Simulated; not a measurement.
# Collinear magnetic orders of 1 ML Co on Pd(111), hcp site, 3 substrate layers

Does 1 ML Co on Pd(111), hcp site, 3 substrate layers prefer parallel or opposed moments?

Main program and level: unnamed code; PBE; plane-wave spin-polarised DFT, collinear, PAW, relaxation of atoms; PAW set soft_1.

## 1. The structure

The cell holds 4 atoms: 3 Pd and 1 Co. Cell: a = 2.753 Å, b = 2.753 Å, c = 20.586 Å, α = 90.0°, β = 90.0°, γ = 120.0°. pseudomorphic film on a typed substrate lattice, hard-sphere layer spacings, unrelaxed, 14 A of vacuum. Vacuum lies along c.

## 2. Coarse relaxation

The free atoms are relaxed at fixed cell.

input.yaml

```yaml
crystal:
  lattice:
    - [2.752767, 0.0, 0.0]
    - [-1.376383, 2.383966, 0.0]
    - [0.0, 0.0, 20.586178]
  atoms:
    - { symbol: Pd, position: [0.0, 0.0, 0.340034] }
    - { symbol: Pd, position: [0.666667, 0.333333, 0.449215] }
    - { symbol: Pd, position: [0.333333, 0.666667, 0.558396] }
    - { symbol: Co, position: [0.666667, 0.333333, 0.659966], spin: 2.0 }
magnetization:
  spin_polarized: true
kpoints:
  mp_grid: { grid: [10, 10, 1] }
hamiltonian:
  xc: pbe
  pseudopotentials: { kind: paw, paw: { folder: soft_1 } }
scf:
  occupations: { method: fermi_dirac, width: 0.15 }
  lower_state_search: "off"
relax:
  adjacent_minimum: "off"
  f_tol: 0.05
  max_steps: 40
```

On the command line:

```
$ dft run input.yaml --threads 4 --pin off --max-ram 8192MiB --backend cpu --events-out ev --progress --plain --runs-dir out
```

Numbers of over 12 decimals in the logs are rounded to 6 here.

The program printed:

```text
Warning: the atoms were moved onto the symmetric positions of the space group found under crystal.symmetry.tolerance 1.0e-5 (fractional; no operation is sought that the atoms, as they stand in a round, miss by more than twice it, and no atom is moved by as much as it), and the run uses the moved positions. Before a round's move an operation carried an atom to 3.44e-6 Å from where it should land, the largest such dist [...]
band count auto-derived: 45 (N_el = 71.0; filled up to band 36; 44 by the electrons, moments and atoms)
Engine: dft, aarch64-unknown-linux-gnu
Pseudopotentials: kind: paw
Pseudopotential: Pd, paw, valence charge 18, recommended cutoff 420 eV (normal), soft_1/Pd.paw
Pseudopotential: Co, paw, valence charge 17, recommended cutoff 420 eV (normal), soft_1/Co.paw
Functional definition: PBE
  parameter kappa = 0.804
  parameter beta = 0.066725
  exchange = pbe_x(kappa = kappa, mu = beta*pi^2/3)
  correlation = pbe_c(beta = beta)
Crystal: 4 atoms, lattice volume = 135.097 Å³
Basis set: ecut = 420 eV, 2619 PW (Γ), exchange–correlation on 40×40×288 points (8 copies of the dense FFT grid, shifted against one another)
Bands: 45, of which v1, the nominal top of the filled ones, is band 36 counted from 1 (35 counted from 0)
Symmetry: 6 space group operations
Space group: P3m1 (ITA 156), of the structure as read, at distance tolerance 5.1e-5 Å
Magnetic group: BNS 156.49 (UNI 1279), of the structure as read, at distance tolerance 5.1e-5 Å
k-points: 14 of 100 (time reversal used)
Non-local potential: Pd, projectors of the file, l = 0: 2, l = 1: 2, l = 2: 2, l = 3: 1
Non-local potential: Co, projectors of the file, l = 0: 3, l = 1: 2, l = 2: 3, l = 3: 1
PAW form: soft (Blöchl's): semilocal exchange-correlation on the pseudo side does not see the compensation charge
PAW one-centre angular grid: Pd, 590 points (default); XC on 64 Gauss nodes
PAW one-centre angular grid: Co, 590 points (default); XC on 64 Gauss nodes
Initial density: superposition of atomic densities (neutral atoms: chi_scale 0, normalization atom)
Starting moments: Σ|m| = 2 μB on 1 of 4 sites
Initial wavefunctions: pseudopotential atomic-orbital guess
Functional: x = pbe(κ = 0.804, μ = 0.219515), c = pbe(β = 0.066725)
SCF iter   1: F=—  HF=-26058.076772 eV  |F-HF|=—  |Δ(HF+E_count)|=         —  Δρ=1.96e-1 (↑9.15e-2 ↓1.96e-1)  dr2=4.07e2  dr2_m=5.92e0  M=0.116 μB ∫|m|=0.183 μB  β_m=0.30  ethr=3.10e-3  ⟨swp⟩=8.2  Hψ=5434  notcnv=0
preconditioner: auto → LDOS  [metal: Δε(μ)=0.019 eV  Ē_g=7.373 eV  σ=0.150 eV  W_gap=0.03  n_scr=16 (ndim 8)  ℏωp=20.0 eV  f_vac=0.522  D(μ)=5.31/eV (n_scr^D=34)]
spin=Collinear: LDOS preconditioning applied to the charge; magnetization (m = ρ↑ − ρ↓) channel mixes plain (no charge-response kernel on spin).
SCF iter   2: F=—  HF=-26047.948855 eV  |F-HF|=—  |Δ(HF+E_count)|=    1.01e1  Δρ=1.43e-1 (↑1.21e-1 ↓1.43e-1)  dr2=1.54e2  dr2_m=2.22e-1  M=1.848 μB ∫|m|=1.883 μB  β_m=1.00  ethr=3.10e-3  ⟨swp⟩=3.6  Hψ=3135  notcnv=0  defer=15
SCF iter   3: F=—  HF=-26044.331314 eV  |F-HF|=—  |Δ(HF+E_count)|=    3.62e0  Δρ=1.01e-1 (↑3.59e-2 ↓1.01e-1)  dr2=8.74e1  dr2_m=1.75e0  M=0.782 μB ∫|m|=0.905 μB  β_m=0.30  ethr=3.10e-3  ⟨swp⟩=3.2  Hψ=3130  notcnv=0  defer=19
SCF iter   4: F=—  HF=-26044.216626 eV  |F-HF|=—  |Δ(HF+E_count)|=   1.15e-1  Δρ=1.04e-1 (↑2.98e-2 ↓1.04e-1)  dr2=7.88e1  dr2_m=2.04e0  M=2.519 μB ∫|m|=2.558 μB  β_m=1.00  ethr=3.10e-3  ⟨swp⟩=2.7  Hψ=1964  notcnv=0  defer=28
SCF iter   5: F=—  HF=-26042.864011 eV  |F-HF|=—  |Δ(HF+E_count)|=    1.35e0  Δρ=1.58e-2 (↑1.58e-2 ↓1.38e-2)  dr2=5.81e0  dr2_m=1.54e-2  M=2.521 μB ∫|m|=2.599 μB  β_m=0.30  ethr=3.10e-3  ⟨swp⟩=2.1  Hψ=2636  notcnv=0  defer=27
[...]
Mixer restart at iter 13: flushing history
spin-set hold released at iteration 13 (site moments contracting): the magnetisation degrees of freedom join the quasi-Newton model from the next iteration; the mixer history was flushed
SCF iter  14: F=—  HF=-26043.417611 eV  |F-HF|=—  |Δ(HF+E_count)|=   1.65e-3  Δρ=7.44e-4 (↑3.62e-4 ↓7.44e-4)  dr2=1.88e-3  dr2_m=2.99e-4  M=2.452 μB ∫|m|=2.664 μB  β_m=0.30  ethr=1.21e-8  ⟨swp⟩=4.5  Hψ=4099  notcnv=0
SCF iter  15: F=—  HF=-26043.418294 eV  |F-HF|=—  |Δ(HF+E_count)|=   6.83e-4  Δρ=9.73e-4 (↑3.96e-4 ↓9.73e-4)  dr2=4.17e-3  dr2_m=4.35e-4  M=2.458 μB ∫|m|=2.672 μB  β_m=0.46  ethr=1.21e-8  ⟨swp⟩=2.1  Hψ=2307  notcnv=0  defer=28
SCF iter  16: F=—  HF=-26043.419297 eV  |F-HF|=—  |Δ(HF+E_count)|=   1.00e-3  Δρ=9.22e-4 (↑5.57e-4 ↓9.22e-4)  dr2=5.57e-3  dr2_m=9.51e-5  M=2.476 μB ∫|m|=2.697 μB  β_m=0.55  ethr=1.21e-8  ⟨swp⟩=3.2  Hψ=3019  notcnv=0  defer=28
SCF iter  17: F=—  HF=-26043.419272 eV  |F-HF|=—  |Δ(HF+E_count)|=   2.49e-5  Δρ=5.04e-4 (↑3.08e-4 ↓5.04e-4)  dr2=9.19e-5  dr2_m=1.88e-4  M=2.470 μB ∫|m|=2.692 μB  β_m=0.67  ethr=1.21e-8  ⟨swp⟩=3.1  Hψ=2869  notcnv=0  defer=28
SCF iter  18: F=—  HF=-26043.419513 eV  |F-HF|=—  |Δ(HF+E_count)|=   2.41e-4  Δρ=2.51e-4 (↑2.51e-4 ↓2.15e-4)  dr2=1.55e-4  dr2_m=1.95e-5  M=2.477 μB ∫|m|=2.702 μB  β_m=0.65  ethr=1.21e-8  ⟨swp⟩=5.0  Hψ=4419  notcnv=0
SCF iter  19: F=—  HF=-26043.419525 eV  |F-HF|=—  |Δ(HF+E_count)|=   1.24e-5  Δρ=1.20e-4 (↑1.08e-4 ↓1.20e-4)  dr2=2.11e-5  dr2_m=9.39e-6  M=2.478 μB ∫|m|=2.704 μB  β_m=0.83  ethr=1.21e-8  ⟨swp⟩=2.3  Hψ=4207  notcnv=0
SCF iter  20: F=-26043.419499 eV  HF=-26043.419538 eV  |F-HF|=3.83e-5  |Δ(HF+E_count)|=   1.26e-5  Δρ=8.16e-5 (↑7.60e-5 ↓8.16e-5)  dr2=4.29e-5  dr2_m=5.25e-6  M=2.480 μB ∫|m|=2.707 μB  ethr=1.21e-8  ⟨swp⟩=4.0  Hψ=3945  notcnv=0
SCF 1 converged in 20 iterations: F = -26043.419499 eV  dr2 = 4.29e-5
[...]
relax step   1: F+E_penalty+E_count = -26043.41949937 eV  Δ(F+E_penalty+E_count) = +0.000e0 eV  max|allowed force component| = 7.322e-1 eV/Å  Δτ_max = 0.0000 Å  (20 SCF iters, dr2 threshold 6.25e-5 eV, accepted)
[...]
relax step   2: F+E_penalty+E_count = -26043.45324828 eV  Δ(F+E_penalty+E_count) = -3.375e-2 eV  max|allowed force component| = 1.502e-1 eV/Å  Δτ_max = 0.1208 Å  (10 SCF iters, dr2 threshold 3.35e-5 eV, accepted)
[...]
relax step   3: F+E_penalty+E_count = -26043.45848806 eV  Δ(F+E_penalty+E_count) = -5.240e-3 eV  max|allowed force component| = 1.401e-2 eV/Å  Δτ_max = 0.0480 Å  (13 SCF iters, accepted)
SCF converged after 13 iterations
Magnetization: 2.5065 μB (36.7532 up, 34.2468 down)
Absolute magnetization: 2.7294 μB (∫|ρ↑−ρ↓|, with the PAW one-centre terms)
Spin contamination: 0.2545 ħ² per cell (⟨S²⟩ above its minimum at these occupations)
Per-site moments (μB) at R_I (Å): [(0.044929, 1.135516), (0.112829, 1.135516), (0.347922, 1.062613), (2.083074, 1.062613)]
Free energy (F): -26043.458488 eV
Harris-Foulkes:  -26043.458488 eV  (|F-HF|=2.00e-8)
Internal energy: -26042.997386 eV  (E = F + TS)
E sigma→0 (E₀):  -26043.227937 eV
Entropy (-TS):   -0.461102 eV (-115.276 meV/atom)
Fermi energy:    5.102370 eV
--- Per-component energies (eV) ---
  E_band       = -1672.895468
  E_kinetic    = 1632.589818
  E_local      = -88237.279634  (includes V_loc(G=0)·N_el)
  E_nonlocal   = 1549.591181
  E_hartree    = 42929.688054
  E_xc         = -503.664702
  E_vxc        = -638.542957  (∫ρ·V_xc dr)
  E_paw        = -13006.816821  (= ΣΔE_a)
  E_vpaw       = -1838.640467  (= ΣTr[D̂ρ^β])
  E_aug_tail   = 0.000714  (compensation charges beyond the density's cutoff)
  E_ewald      = 29592.894004
  E_smearing   = -0.461102  (= −TS)
  E_closure    = -0.000000  (closes the sum)
  Σ components = -26043.458488   (vs F -26043.458488, Δ=0.00e0)
--- Forces (eV/Å), atoms counted from 1 ---
  atom   1  Pd    -0.00000000    -0.00000000    -0.01268480
  atom   2  Pd    -0.00000000     0.00000000    -0.00550036
  atom   3  Pd     0.00000000     0.00000000     0.01404849
  atom   4  Co    -0.00000000    -0.00000000     0.00428402
  max |Σ_I F_I| component: 1.47e-4 eV/Å
--- Relaxed structure (3 steps of the walk, 3 accepted, 0 SCFs on fresh bases) ---
  F+E_penalty+E_count = -26043.45848806 eV   max|allowed force component| = 1.401e-2 eV/Å
  atoms:
    - { symbol: Pd, position: [6.363208465018448e-17, -2.8321033969221576e-17, 0.336495] }
    - { symbol: Pd, position: [0.666667, 0.333333, 0.448627] }
    - { symbol: Pd, position: [0.333333, 0.666667, 0.562005] }
    - { symbol: Co, position: [0.666667, 0.333333, 0.660484] }
```

Wall time 13 s (4 threads of Arm Neoverse V2, shared host); peak memory 0.49 GiB; 49 s of CPU time.

Relaxation path:

| step | energy less that of the first step (eV) | largest force component (eV/Å) |
| --- | --- | --- |
| 1 | 0.0000 | 0.7322 |
| 2 | -0.0337 | 0.1502 |
| 3 | -0.0390 | 0.0140 |

The run keeps the 6 symmetry operations that it works with, so distortions that break them were not tested.

The atoms that moved most (Å):

```
atom     dx     dy      dz  length
 Pd3  0.000  0.000   0.074   0.074
 Pd1  0.000  0.000  -0.073   0.073
 Pd2  0.000  0.000  -0.012   0.012
 Co4  0.000  0.000   0.011   0.011
```

The relaxation ends 9.7 meV an atom lower, with a largest force component of 0.014 eV/Å.

## 3. Relaxation

Starting from the last geometry, the atoms are relaxed further.

input.yaml, the sections that differ from step 2:

```yaml
crystal:
  lattice:
    - [2.75276691, -2.9e-07, 0.0]
    - [-1.37638321, 2.38396622, 0.0]
    - [0.0, 0.0, 20.586178]
  atoms:
    - { symbol: Pd, position: [0.0, 0.0, 0.33649512] }
    - { symbol: Pd, position: [0.66666667, 0.33333333, 0.44862662] }
    - { symbol: Pd, position: [0.33333333, 0.66666667, 0.56200478] }
    - { symbol: Co, position: [0.66666667, 0.33333333, 0.66048449], spin: 2.0 }
kpoints:
  mp_grid: { grid: [16, 16, 1] }
relax:
  adjacent_minimum: "off"
  f_tol: 0.01
  max_steps: 60
# magnetization, hamiltonian, scf: as in step 2
```

The program printed:

```text
[...]
Crystal: 4 atoms, lattice volume = 135.097 Å³
Basis set: ecut = 420 eV, 2619 PW (Γ), exchange–correlation on 40×40×288 points (8 copies of the dense FFT grid, shifted against one another)
Bands: 45, of which v1, the nominal top of the filled ones, is band 36 counted from 1 (35 counted from 0)
Symmetry: 6 space group operations
[...]
k-points: 30 of 256 (time reversal used)
[...]
Starting moments: Σ|m| = 2 μB on 1 of 4 sites
[...]
SCF iter   1: F=—  HF=-26057.972440 eV  |F-HF|=—  |Δ(HF+E_count)|=         —  Δρ=1.96e-1 (↑9.13e-2 ↓1.96e-1)  dr2=4.08e2  dr2_m=5.92e0  M=0.114 μB ∫|m|=0.182 μB  β_m=0.30  ethr=3.10e-3  ⟨swp⟩=8.6  Hψ=11718  notcnv=0
[...]
SCF iter  16: F=—  HF=-26043.454676 eV  |F-HF|=—  |Δ(HF+E_count)|=   1.93e-4  Δρ=3.88e-4 (↑2.26e-4 ↓3.88e-4)  dr2=1.78e-3  dr2_m=2.45e-5  M=2.430 μB ∫|m|=2.663 μB  β_m=0.30  ethr=1.56e-7  ⟨swp⟩=2.0  Hψ=3115  notcnv=0  defer=63
[...]
spin-set hold released at iteration 16 (site moments' squared step at or under half its running peak, from the soft ceiling on): the magnetisation degrees of freedom join the quasi-Newton model from the next iteration; the mixer history was flushed
SCF iter  17: F=—  HF=-26043.455094 eV  |F-HF|=—  |Δ(HF+E_count)|=   4.17e-4  Δρ=5.79e-4 (↑2.30e-4 ↓5.79e-4)  dr2=3.13e-3  dr2_m=7.58e-5  M=2.435 μB ∫|m|=2.668 μB  β_m=0.65  ethr=1.56e-7  ⟨swp⟩=2.0  Hψ=3107  notcnv=0  defer=63
[...]
SCF iter  24: F=-26043.455515 eV  HF=-26043.455515 eV  |F-HF|=4.13e-7  |Δ(HF+E_count)|=   6.90e-8  Δρ=1.09e-5 (↑5.23e-6 ↓1.09e-5)  dr2=5.08e-7  dr2_m=3.18e-8  M=2.443 μB ∫|m|=2.684 μB  ethr=3.52e-9  ⟨swp⟩=3.1  Hψ=9121  notcnv=0
SCF 1 converged in 24 iterations: F = -26043.455515 eV  dr2 = 5.08e-7
[...]
relax step   1: F+E_penalty+E_count = -26043.45551496 eV  Δ(F+E_penalty+E_count) = +0.000e0 eV  max|allowed force component| = 1.696e-2 eV/Å  Δτ_max = 0.0000 Å  (24 SCF iters, dr2 threshold 2.50e-6 eV, accepted)
[...]
relax step   2: F+E_penalty+E_count = -26043.45555271 eV  Δ(F+E_penalty+E_count) = -3.775e-5 eV  max|allowed force component| = 1.436e-2 eV/Å  Δτ_max = 0.0056 Å  (9 SCF iters, accepted)
[...]
relax step   3: F+E_penalty+E_count = -26043.45557232 eV  Δ(F+E_penalty+E_count) = -1.961e-5 eV  max|allowed force component| = 1.709e-3 eV/Å  Δτ_max = 0.0021 Å  (8 SCF iters, accepted)
SCF converged after 8 iterations
Magnetization: 2.4420 μB (36.7210 up, 34.2790 down)
Absolute magnetization: 2.6840 μB (∫|ρ↑−ρ↓|, with the PAW one-centre terms)
[...]
Per-site moments (μB) at R_I (Å): [(0.042086, 1.135516), (0.105849, 1.135516), (0.322745, 1.063397), (2.065353, 1.063397)]
Free energy (F): -26043.455572 eV
[...]
Internal energy: -26042.993436 eV  (E = F + TS)
E sigma→0 (E₀):  -26043.224504 eV
Entropy (-TS):   -0.462136 eV (-115.534 meV/atom)
Fermi energy:    5.106074 eV
[...]
--- Forces (eV/Å), atoms counted from 1 ---
  atom   1  Pd     0.00000000     0.00000000    -0.00010042
  atom   2  Pd     0.00000000     0.00000000     0.00032997
  atom   3  Pd    -0.00000000    -0.00000000    -0.00171161
  atom   4  Co    -0.00000000     0.00000000     0.00147154
  max |Σ_I F_I| component: 1.05e-5 eV/Å
--- Relaxed structure (3 steps of the walk, 3 accepted, 0 SCFs on fresh bases) ---
  F+E_penalty+E_count = -26043.45557232 eV   max|allowed force component| = 1.709e-3 eV/Å
  atoms:
    - { symbol: Pd, position: [-6.47630098502648e-17, 2.775557571326035e-17, 0.336322] }
    - { symbol: Pd, position: [0.666667, 0.333333, 0.448525] }
    - { symbol: Pd, position: [0.333333, 0.666667, 0.562084] }
    - { symbol: Co, position: [0.666667, 0.333333, 0.660681] }
```

It took 24 s on 4 threads; peak memory 0.59 GiB; 94 s of CPU time.

Hardly anything moved in the relaxation; the energy changed by under 0.2 meV an atom.

(Continued in part 2 of 2.)

[Logs and program files are shortened in this print: banners, set-up blocks, solver, clock and traceback lines can be left out without a mark of their own.]

[Logs are printed without paths, hosts, clocks, repeated set-up lines and the standing remarks that a program may print on its own settings, such as how far it seeks lower states.]

[Hosts, paths, dates, database ids (printed as entryN), source tags and the programs' standing remarks are cut or masked in the printed files.]

[Where a cell is said to come from a database of computed structures, the database is the Materials Project.]
